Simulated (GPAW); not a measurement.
Consider ZnSe (zinc-blende (ZnS)1-x(ZnSe)x, x = 1, F-43m).

```xyz
16
Lattice="0.0000 5.6680 5.6680 5.6680 0.0000 5.6680 5.6680 5.6680 0.0000" Properties=species:S:1:pos:R:3 pbc="T T T"
Zn    0.0000    0.0000    0.0000
Se    1.4170    1.4170    1.4170
Zn    2.8340    2.8340    0.0000
Se    4.2510    4.2510    1.4170
Zn    2.8340    0.0000    2.8340
Se    4.2510    1.4170    4.2510
Zn    5.6680    2.8340    2.8340
Se    7.0850    4.2510    4.2510
Zn    0.0000    2.8340    2.8340
Se    1.4170    4.2510    4.2510
Zn    2.8340    5.6680    2.8340
Se    4.2510    7.0850    4.2510
Zn    8.5020    8.5020    5.6680
Se    4.2510    4.2510    7.0850
Zn    5.6680    5.6680    5.6680
Se    7.0850    7.0850    7.0850
```

Absorber: atom 1, with 4 Se at 2.45 Å (tetrahedral). Method: GPAW, LDA, excited-electron core hole (neutral cell), 16-atom cell with 8.0 Å between holes, 4×4×4 k points, dipole transitions, Gaussian full width 1.67 eV up to 4 eV, rising linearly to 3.5 eV at 25 eV.

**Question.** Where do the maxima of the Zn K edge fall?

Main maxima up to 28 eV above the zero (height): 5.2 eV (2.08), 8.8 eV (1.03), 12.8 eV (1.29) and 18.4 eV (0.85). A K edge sees empty p states on the absorber. The total-energy difference is 9673.07 eV. One term is added: -30.82 eV, since the hole is spin-paired here and a spin-polarised one costs that much less in the free atom (computed apart). The photon energy is then 9642.25 eV. The tabulated edge of the element is 9659 eV. The functional leaves an error in such absolute values: in the free atom LDA prices this hole 19.1 eV below PBE (computed apart), and PBE is itself good to a few eV.

The Zn K spectrum (energy from the bottom of the conduction band, which holds the excited electron; intensity scaled to a mean of 1 over the first 20 eV):

| E (eV) | intensity |
| --- | --- |
| -2.0 | 0.00 |
| -1.5 | 0.00 |
| -1.0 | 0.00 |
| -0.5 | 0.00 |
| 0.0 | 0.02 |
| 0.5 | 0.06 |
| 1.0 | 0.15 |
| 1.5 | 0.33 |
| 2.0 | 0.57 |
| 2.5 | 0.85 |
| 3.0 | 1.06 |
| 3.5 | 1.22 |
| 4.0 | 1.48 |
| 4.5 | 1.83 |
| 5.0 | 2.07 |
| 5.5 | 1.98 |
| 6.0 | 1.64 |
| 6.5 | 1.26 |
| 7.0 | 1.02 |
| 7.5 | 0.95 |
| 8.0 | 0.98 |
| 8.5 | 1.02 |
| 9.0 | 1.02 |
| 9.5 | 0.96 |
| 10.0 | 0.89 |
| 10.5 | 0.88 |
| 11.0 | 0.94 |
| 11.5 | 1.07 |
| 12.0 | 1.20 |
| 12.5 | 1.28 |
| 13.0 | 1.28 |
| 13.5 | 1.21 |
| 14.0 | 1.11 |
| 14.5 | 1.00 |
| 15.0 | 0.90 |
| 15.5 | 0.82 |
| 16.0 | 0.76 |
| 16.5 | 0.74 |
| 17.0 | 0.76 |
| 17.5 | 0.80 |
| 18.0 | 0.83 |
| 18.5 | 0.84 |
| 19.0 | 0.82 |
| 19.5 | 0.78 |
| 20.0 | 0.74 |
| 20.5 | 0.72 |
| 21.0 | 0.73 |
| 21.5 | 0.77 |
| 22.0 | 0.80 |
| 22.5 | 0.82 |
| 23.0 | 0.83 |
| 23.5 | 0.83 |
| 24.0 | 0.83 |
| 24.5 | 0.83 |
| 25.0 | 0.84 |
| 25.5 | 0.85 |
| 26.0 | 0.87 |
| 26.5 | 0.88 |
| 27.0 | 0.89 |
| 27.5 | 0.89 |
| 28.0 | 0.89 |
| 28.5 | 0.89 |
| 29.0 | 0.89 |

The script folds with a Gaussian, whereas the core hole's own line is a Lorentzian, so the onset is too steep and the first peak too high. Lifetime broadening is put in by hand, and intensities beyond about 20 eV depend on it and on the partial waves.

What the underlying runs cost (GPAW, LDA, ZnSe, 16 atoms, cutoff 400 eV), all on 4 MPI ranks of Intel Xeon at 2.60GHz (Ice Lake), shared host:

| run | k-mesh | spectrum's k-mesh | empty bands | core hole | wall time |
| --- | --- | --- | --- | --- | --- |
| SCF | 4×4×4 | – | – | – | 38 s |
| core-level spectrum | 3×3×3 | 4×4×4 | 186 | XCH | 88 s |

[Banner, clock and machine lines of the logs are left out without a mark of their own.]

[Logs are printed without paths, hosts, clocks, repeated set-up lines and the standing remarks that a program may print on its own settings, such as how far it seeks lower states.]

[Hosts, paths, dates, database ids (printed as entryN), source tags and the programs' standing remarks are cut or masked in the printed files.]

[Lists of maxima count a maximum above −3 eV only where it reaches 4 % of the highest in the window and stands out from its surroundings by 2 % of it (1.5 % where it reaches 55 %); shoulders and weaker maxima are passed over, and of the rest the first, up to two pre-edge ones and the few strongest are named.]
